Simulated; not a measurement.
## SnS (puckered layers in the stacking of the orthorhombic crystal): the gap up the ladder of methods

Wanted: a ladder of band gaps for SnS (puckered layers in the stacking of the orthorhombic crystal), from density functionals to G0W0.

Main program and level: unnamed code; density functionals, hybrids and G0W0, plane waves, PAW.

## 1. Set-up

The cell holds 12 atoms: 6 Sn and 6 S. Cell: a = 4.264 Å, b = 4.019 Å, c = 51.300 Å, α = 90.0°, β = 90.0°, γ = 90.0°. Regions: layer 1, 4 atoms (2 Sn and 2 S); layer 2, 4 atoms (2 Sn and 2 S); layer 3, 4 atoms (2 Sn and 2 S). Vacuum lies along c.

As a file:

```cif
data_structure
_symmetry_space_group_name_H-M 'P 1'
_symmetry_Int_Tables_number 1
_cell_length_a 4.2640
_cell_length_b 4.0191
_cell_length_c 51.3000
_cell_angle_alpha 90.000
_cell_angle_beta 90.000
_cell_angle_gamma 90.000
_cell_volume 879.15
loop_
_atom_site_label
_atom_site_type_symbol
_atom_site_fract_x
_atom_site_fract_y
_atom_site_fract_z
_atom_site_occupancy
Sn1 Sn 0.10397 0.25000 0.36322 1
Sn2 Sn 0.60941 0.75000 0.41994 1
S3 S 0.52436 0.75000 0.36935 1
S4 S 0.02502 0.25000 0.41366 1
Sn5 Sn 0.89416 0.75000 0.52852 1
Sn6 Sn 0.39416 0.25000 0.47148 1
S7 S 0.48308 0.25000 0.52234 1
S8 S 0.98308 0.75000 0.47766 1
Sn9 Sn 0.10941 0.25000 0.58006 1
Sn10 Sn 0.60397 0.75000 0.63678 1
S11 S 0.52502 0.75000 0.58634 1
S12 S 0.02436 0.25000 0.63065 1
```

The structure was relaxed with PBE-D3(BJ). The runs that relaxed it are not among those shown. The default PAW set here is soft_2. Its files were made with PBE. The Coulomb interaction is cut off across the vacuum.

## 2. PBE on the 4×6×1 mesh

Levels along a band path and on the mesh show where this functional puts the band edges.

This step: DFT, PBE, plane waves, PAW.

input.yaml reads:

```yaml
crystal:
  lattice:
    - [4.2639620041, 0.0, 0.0]
    - [0.0, 4.0191213987, 0.0]
    - [0.0, 0.0, 51.3]
  atoms:
    - { symbol: Sn, position: [0.1039745906, 0.25, 0.3632162494] }
    - { symbol: Sn, position: [0.6094063758, 0.75, 0.4199363656] }
    - { symbol: S, position: [0.5243604677, 0.75, 0.3693505101] }
    - { symbol: S, position: [0.0250223334, 0.25, 0.4136603584] }
    - { symbol: Sn, position: [0.8941586969, 0.75, 0.5285210091] }
    - { symbol: Sn, position: [0.3941586969, 0.25, 0.4714789909] }
    - { symbol: S, position: [0.4830775357, 0.25, 0.5223380763] }
    - { symbol: S, position: [0.9830775357, 0.75, 0.4776619237] }
    - { symbol: Sn, position: [0.1094063758, 0.25, 0.5800636344] }
    - { symbol: Sn, position: [0.6039745906, 0.75, 0.6367837506] }
    - { symbol: S, position: [0.5250223334, 0.75, 0.5863396416] }
    - { symbol: S, position: [0.0243604677, 0.25, 0.6306494899] }
  periodic: [true, true, false]
kpoints:
  mp_grid: { grid: [4, 6, 1] }
  band_path:
    path: [[0, 0, 0], [0.5, 0, 0], [0.5, 0.5, 0], [0, 0.5, 0], [0, 0, 0]]
    npoints: 10
hamiltonian:
  xc: pbe
scf:
  occupations: { method: fermi_dirac, width: 0.02 }
  n_extra_bands: 8
output:
  eigenvalues: true
  write_density: true
  write_potential: true
  elf: true
  volumetric_format: npy
```

The run is started by

```
dft run input.yaml --threads 3 --pin off --max-ram 92160MiB --backend cuda --events-out ev --progress --plain --runs-dir out --devices 1 --max-vram 13GiB  # rebuilt from the run's record
```

Numbers of over 12 decimals in the logs are rounded to 6 here.

The program printed:

```text
scf.n_extra_bands = 8 over 60 filled bands (N_el = 120.0): the run solves 68 bands
GPUs: using 1 of 1 available (devices: 1).
Engine: dft, x86_64-unknown-linux-gnu
Pseudopotentials: kind: paw
Pseudopotential: Sn, paw, valence charge 14, recommended cutoff 420 eV (normal), Sn.paw
Pseudopotential: S, paw, valence charge 6, recommended cutoff 420 eV (normal), S.paw
Functional definition: PBE
  parameter kappa = 0.804
  parameter beta = 0.066725
  exchange = pbe_x(kappa = kappa, mu = beta*pi^2/3)
  correlation = pbe_c(beta = beta)
device memory: the entry about to start is reckoned to put 7.3 GiB on a device that reports 37.6 GiB free (of which the cap on the GPU budget leaves the run 13.0 GiB)
GPU FFT provider: cuFFT
GPU libraries: cuBLAS 13.8.2, cuFFT 12.4.0, cuSOLVER 12.3.4
Crystal: 12 atoms, lattice volume = 879.148 Å³
Basis set: ecut = 420 eV, 17165 PW (Γ)
Bands: 68, of which v1, the nominal top of the filled ones, is band 60 counted from 1 (59 counted from 0)
Symmetry: 4 space group operations
Space group: Pmn21 (ITA 31), of the structure as read, at distance tolerance 9.6e-5 Å
k-points: 12 of 24 (time reversal used)
Non-local potential: Sn, projectors of the file, l = 0: 2, l = 1: 2, l = 2: 2, l = 3: 2
Non-local potential: S, projectors of the file, l = 0: 2, l = 1: 2, l = 2: 2
PAW form: soft (Blöchl's): semilocal exchange-correlation on the pseudo side does not see the compensation charge
PAW one-centre angular grid: Sn, 590 points (default); XC on 64 Gauss nodes
PAW one-centre angular grid: S, 110 points (default); XC on 64 Gauss nodes
Initial density: superposition of atomic densities (neutral atoms: chi_scale 0, normalization atom), corrected by the library's trained network
Initial wavefunctions: pseudopotential atomic-orbital guess
GPU buffer pool allocated for 291600 grid points (all kernels)
GPU transforms: local potential and band sums: pruned to the plane-wave sphere, on 30×27×360
Functional: x = pbe(κ = 0.804, μ = 0.219515), c = pbe(β = 0.066725)
SCF iter   1: F=—  HF=-41562.869648 eV  |F-HF|=—  |Δ(HF+E_count)|=         —  Δρ=9.90e-4  dr2=3.03e-2  ethr=1.77e-3  ⟨swp⟩=12.8  Hψ=4821  notcnv=0  defer=1
preconditioner: auto → Resta (q_TF=auto, 1.958 Å⁻¹)  ε∞=1.8  [insulator: Δε(μ)=0.958 eV  Ē_g=15.759 eV  σ=0.020 eV  W_gap=1.00  n_scr=110 (ndim 8)  ℏωp=13.7 eV  f_vac=0.651  D(μ)=0.00/eV (n_scr^D=0)  ε∞_Penn≈1.8  vacuum switching on, ρ_ref=1.8e-2 e/Å³]
SCF iter   2: F=—  HF=-41562.873180 eV  |F-HF|=—  |Δ(HF+E_count)|=   3.53e-3  Δρ=7.39e-4  dr2=7.54e-2  ethr=2.52e-5  ⟨swp⟩=5.7  Hψ=2396  notcnv=0  defer=33
SCF iter   3: F=—  HF=-41562.867090 eV  |F-HF|=—  |Δ(HF+E_count)|=   6.09e-3  Δρ=3.44e-4  dr2=6.03e-3  ethr=2.52e-5  ⟨swp⟩=3.8  Hψ=1161  notcnv=0  defer=33
SCF iter   4: F=—  HF=-41562.866738 eV  |F-HF|=—  |Δ(HF+E_count)|=   3.53e-4  Δρ=1.60e-4  dr2=2.41e-4  ethr=5.03e-6  ⟨swp⟩=2.9  Hψ=1109  notcnv=0  defer=33
SCF iter   5: F=—  HF=-41562.866833 eV  |F-HF|=—  |Δ(HF+E_count)|=   9.54e-5  Δρ=5.37e-5  dr2=2.30e-5  ethr=2.00e-7  ⟨swp⟩=3.8  Hψ=1887  notcnv=0  defer=33
SCF iter   6: F=—  HF=-41562.867442 eV  |F-HF|=—  |Δ(HF+E_count)|=   6.09e-4  Δρ=1.49e-5  dr2=3.06e-6  ethr=1.92e-8  ⟨swp⟩=2.8  Hψ=1652  notcnv=0  defer=33
SCF iter   7: F=—  HF=-41562.867443 eV  |F-HF|=—  |Δ(HF+E_count)|=   8.26e-7  Δρ=5.43e-6  dr2=8.44e-7  ethr=2.55e-9  ⟨swp⟩=3.2  Hψ=1806  notcnv=0  defer=33
SCF iter   8: F=-41562.867443 eV  HF=-41562.867443 eV  |F-HF|=4.21e-8  |Δ(HF+E_count)|=   5.34e-8  Δρ=2.57e-6  dr2=7.27e-8  ethr=8.33e-11  ⟨swp⟩=12.8  Hψ=3867  notcnv=0
SCF 1 converged in 8 iterations: F = -41562.867443 eV  dr2 = 7.27e-8
[...]
device memory: the entry about to start is reckoned to put 5.4 GiB on a device that reports 37.7 GiB free (of which the cap on the GPU budget leaves the run 12.9 GiB)
NSCF: frozen V_eff on 41 k-points
WARN: The output density's exchange-correlation potential varies sharply where the density is thin. Do not read a vacuum level from v_tot or v_xc, or from such a field of the output density. On a cell that repeats whose density bears no net charge and no dipole along the vacuum's axis use v_es (v_loc + v_h of the components); under efield.dipole_correction with no amplitude use v_es + v_field, which holds any externa [...]
SCF converged after 8 iterations
Free energy (F): -41562.867443 eV
Harris-Foulkes:  -41562.867443 eV  (|F-HF|=4.21e-8)
Internal energy: -41562.867443 eV  (E = F + TS)
E sigma→0 (E₀):  -41562.867443 eV
Fermi energy:    -3.888304 eV
--- Per-component energies (eV) ---
  E_band       = -2117.204752
  E_kinetic    = 1751.741732
  E_local      = -563304.244715  (includes V_loc(G=0)·N_el)
  E_nonlocal   = -24.637622
  E_hartree    = 281348.698427
  E_xc         = -2881.362153
  E_vxc        = -1102.966284  (∫ρ·V_xc dr)
  E_paw        = -28403.411060  (= ΣΔE_a)
  E_vpaw       = -2134.512369  (= ΣTr[D̂ρ^β])
  E_aug_tail   = 0.000007  (compensation charges beyond the density's cutoff)
  E_ewald      = 269950.347940
  E_smearing   = -0.000000  (= −TS)
  E_closure    = -0.000000  (closes the sum)
  Σ components = -41562.867443   (vs F -41562.867443, Δ=0.00e0)
--- Band table (eV; the first three rows and the last of 12) ---
  k-point 0: bands = [... 56 lower, -6.1351, -5.0422, -4.8506, -4.8445, -3.2744, -2.3470, -1.4364 (-1.4364°), -1.4298 (-1.4298°), ... 4 higher]
  k-point 1: bands = [... 56 lower, -5.5571, -5.0187, -4.9587, -4.8461, -3.0426, -2.1734, -2.1107, -1.6357 (-1.6357°), ... 4 higher]
  k-point 2: bands = [... 56 lower, -5.2201, -5.1865, -4.8544, -4.5914, -3.4040, -2.9949, -2.4670, -2.4180, ... 4 higher]
  k-point 11: bands = [... 56 lower, -6.0749, -6.0749, -5.8533, -5.8533, -1.5863, -1.5863, -1.3838, -1.3838, ... 4 higher]
  ° read free of the cell's end (the report's vacuum.weakly_bound_levels)
```

The job ended after 11 s (1 × NVIDIA H100 80GB HBM3 (shared by 6 runs) with 3 threads of AMD EPYC 7R13 (Zen 3), shared host; peak memory 1.3 GiB).

Numbers from this step:

- filled bands: 60
- gap: 0.9182 eV
- valence top at: k = (0.450, 0.000, 0.000)
- conduction bottom at: k = (0.000, 0.333, 0.000)
- least direct gap: 1.187 eV
- cell height: 51.3 Å
- thickness between outer atoms: 14.03 Å
- ionisation potential (top face): 4.322 eV
- electron affinity (top face): 3.404 eV

Over mesh and path the gap is 0.918 eV, from k = (0.450, 0.000, 0.000) to k = (0.000, 0.333, 0.000). The least direct gap found is 1.187 eV, at k = (0.000, 0.333, 0.000). On the 4×6×1 mesh alone the same run gives 0.969 eV, so that mesh misses an edge of PBE: 0.969 − 0.918 = +0.051 eV. The program's warnings for this run: xc potential rough in thin density.

## 3. PBE+SOC on the 4×6×1 mesh

This run has two-component orbitals with spin-orbit coupling.

This step: DFT, PBE with spin-orbit coupling, plane waves, PAW.

Edit input.yaml of step 2 so:

```diff
@@ -22,4 +22,10 @@
   band_path:
-    path: [[0, 0, 0], [0.5, 0, 0], [0.5, 0.5, 0], [0, 0.5, 0], [0, 0, 0]]
-    npoints: 10
+    path:
+      - [0.0, 0.0, 0.0]
+      - [0.5, 0.0, 0.0]
+      - [0.5, 0.5, 0.0]
+      - [0.0, 0.5, 0.0]
+      - [0.45, 0.0, 0.0]
+      - [0.0, 0.3333333333, 0.0]
+    npoints: 1
 hamiltonian:
@@ -28,8 +34,7 @@
   occupations: { method: fermi_dirac, width: 0.02 }
-  n_extra_bands: 8
+  n_extra_bands: 16
+magnetization:
+  noncollinear: true
+  spin_orbit: true
 output:
   eigenvalues: true
-  write_density: true
-  write_potential: true
-  elf: true
-  volumetric_format: npy
```

The program printed:

```text
[...]
GPUs: using 1 of 1 available (devices: 1).
[...]
non-collinear run that drives no moment, with spin-orbit: no starting moment large enough to seed its density (crystal.atoms[].spin), no starting occupations that ask for one, no magnetisation constraint and no magnetic field, so the semilocal B_xc is pinned to zero
[...]
GPU FFT provider: cuFFT
GPU libraries: cuBLAS 13.8.2, cuFFT 12.4.0, cuSOLVER 12.3.4
Crystal: 12 atoms, lattice volume = 879.148 Å³
Basis set: ecut = 420 eV, 17165 PW (Γ)
Bands: 136, of which v1, the nominal top of the filled ones, is band 120 counted from 1 (119 counted from 0)
Symmetry: 4 space group operations + 4 with time reversal
[...]
k-points: 12 of 24 (time reversal used)
Projection manifold: j_resolved (fully-relativistic pseudo-atomic orbitals)
[...]
GPU buffer pool allocated for 291600 grid points (all kernels)
[...]
site 8: m = (+0.0000, +0.0000, +0.0000) μB, |m| = 0.0000 μB  (R = 1.08 Å)
  site 9: m = (+0.0000, +0.0000, +0.0000) μB, |m| = 0.0000 μB  (R = 1.08 Å)
  site 10: m = (+0.0000, +0.0000, +0.0000) μB, |m| = 0.0000 μB  (R = 1.08 Å)
  site 11: m = (+0.0000, +0.0000, +0.0000) μB, |m| = 0.0000 μB  (R = 1.08 Å)
Free energy (F): -41575.690227 eV
[...]
Internal energy: -41575.690227 eV  (E = F + TS)
E sigma→0 (E₀):  -41575.690227 eV
Fermi energy:    -3.905284 eV
[...]
--- Band table (eV; the first three rows and the last of 12) ---
  k-point 0: bands = [... 116 lower, -4.8570, -4.8570, -4.8506, -4.8506, -3.3008, -3.3008, -2.3743, -2.3743, ... 12 higher]
  k-point 1: bands = [... 116 lower, -4.9655, -4.9618, -4.8521, -4.8505, -3.0806, -3.0781, -2.2212, -2.2187, ... 12 higher]
  k-point 2: bands = [... 116 lower, -4.8603, -4.8593, -4.6024, -4.5957, -3.4364, -3.4277, -3.0375, -3.0154, ... 12 higher]
  k-point 11: bands = [... 116 lower, -5.8598, -5.8598, -5.8597, -5.8597, -1.6513, -1.6513, -1.5724, -1.5724, ... 12 higher]
  ° read free of the cell's end (the report's vacuum.weakly_bound_levels)
[key lines of the parts left out:]
SCF converged after 11 iterations
Magnetization: |M| = 0.0000 μB,  M = (+0.0000, +0.0000, +0.0000) μB
```

Elapsed: 9.7 s, on 1 × NVIDIA H100 80GB HBM3 (shared by 6 runs) with 3 threads; peak memory 1.6 GiB; 15 s of CPU time.

Numbers from this step:

* gap: 0.8905 eV
* valence top at: k = (0.450, 0.000, 0.000)
* conduction bottom at: k = (0.000, 0.333, 0.000)
* least direct gap: 1.159 eV
* cell height: 51.3 Å
* thickness between outer atoms: 14.03 Å
* ionisation potential (top face): 4.327 eV
* electron affinity (top face): 3.436 eV

Over mesh and listed points the gap is 0.891 eV, from k = (0.450, 0.000, 0.000) to k = (0.000, 0.333, 0.000). The least direct gap found is 1.159 eV, at k = (0.000, 0.333, 0.000). On the 4×6×1 mesh alone the same run gives 0.942 eV, so that mesh misses an edge of PBE+SOC: 0.942 − 0.891 = +0.051 eV. PBE+SOC against PBE: 0.891 − 0.918 = −0.027 eV, with the same mesh, set of files (read in its fully relativistic form for the spin-orbit run) and cutoff, and both edges at the same k points. The spin-orbit run sees mesh and listed points alone, so its gap is an upper bound: the coupling can move an edge off these points, the more so as this crystal has no centre of inversion, and the change over the zone, its sign included where it is small, is not known.

## 4. HSE06 on the 4×6×1 mesh

HSE06 mixes in a quarter of exact exchange at short range.

This step: DFT, HSE06, plane waves, PAW.

Edit input.yaml of step 3 so:

```diff
@@ -31,9 +31,6 @@
 hamiltonian:
-  xc: pbe
+  xc: hse06
 scf:
-  occupations: { method: fermi_dirac, width: 0.02 }
-  n_extra_bands: 16
-magnetization:
-  noncollinear: true
-  spin_orbit: true
+  occupations: { method: fixed }
+  n_extra_bands: 8
 output:
```

The program printed:

```text
[...]
GPUs: using 1 of 1 available (devices: 1).
[...]
davidson cushion auto → on  (no smearing: the cushion is to keep the highest requested band from converging to the state above it; pin scf.eigensolver.cushion to override)
[...]
GPU FFT provider: cuFFT
GPU libraries: cuBLAS 13.8.2, cuFFT 12.4.0, cuSOLVER 12.3.4
Crystal: 12 atoms, lattice volume = 879.148 Å³
Basis set: ecut = 420 eV, 17165 PW (Γ)
[...]
k-point 0: bands = [... 56 lower, -6.6740, -5.5216, -5.2929, -5.2901, -3.0959, -2.1213, -1.1733, -1.1695, ... 4 higher]
  k-point 1: bands = [... 56 lower, -5.9959, -5.4926, -5.3782, -5.2453, -2.8397, -1.9383, -1.8768, -1.3657, ... 4 higher]
  k-point 2: bands = [... 56 lower, -5.6588, -5.6171, -5.2282, -4.9108, -3.2466, -2.8238, -2.2414, -2.1601, ... 4 higher]
  k-point 11: bands = [... 56 lower, -6.6703, -6.6703, -6.4262, -6.4262, -1.3070, -1.3070, -1.0829, -1.0829, ... 4 higher]
  the weakly bound empty levels are not read free of the cell's end (exact_exchange)
[key lines of the parts left out:]
Free energy (F): -41590.306794 eV
Fermi energy:    -4.583383 eV
```

The job ended after 2 min (1 × NVIDIA H100 80GB HBM3 (shared by 6 runs) with 3 threads; peak memory 2.6 GiB; 3.1 min of CPU time).

Numbers from this step:

```yaml
gap: 1.293 eV
valence_top_at: k = (0.450, 0.000, 0.000)
conduction_bottom_at: k = (0.000, 0.333, 0.000)
least_direct_gap: 1.659 eV
ionisation_potential_top_face: 4.539 eV
electron_affinity_top_face: 3.247 eV
exact_exchange_fraction: 0.25
```

Over mesh and listed points the gap is 1.293 eV, from k = (0.450, 0.000, 0.000) to k = (0.000, 0.333, 0.000). The least direct gap found is 1.659 eV, at k = (0.450, 0.000, 0.000). On the 4×6×1 mesh alone the same run gives 1.337 eV, so that mesh misses an edge of HSE06: 1.337 − 1.293 = +0.044 eV. HSE06 against PBE: 1.293 − 0.918 = +0.375 eV, with the same mesh, files and cutoff, and both edges at the same k points.

[end of part 1 of 2]

[Paths, hosts, dates, memory and timing lines, banners, echoed tables and standing remarks are left out of the program output.]

[Logs are printed without paths, hosts, clocks, repeated set-up lines and the standing remarks that a program may print on its own settings, such as how far it seeks lower states.]

[Runs of the session that timed out or met a known fault of the program may be left out.]

[Cells called generated may have been cut or substituted from an entry of the Crystallography Open Database or the Materials Project.]

[Hosts, paths, dates, database ids (printed as entryN), source tags and the programs' standing remarks are cut or masked in the printed files.]
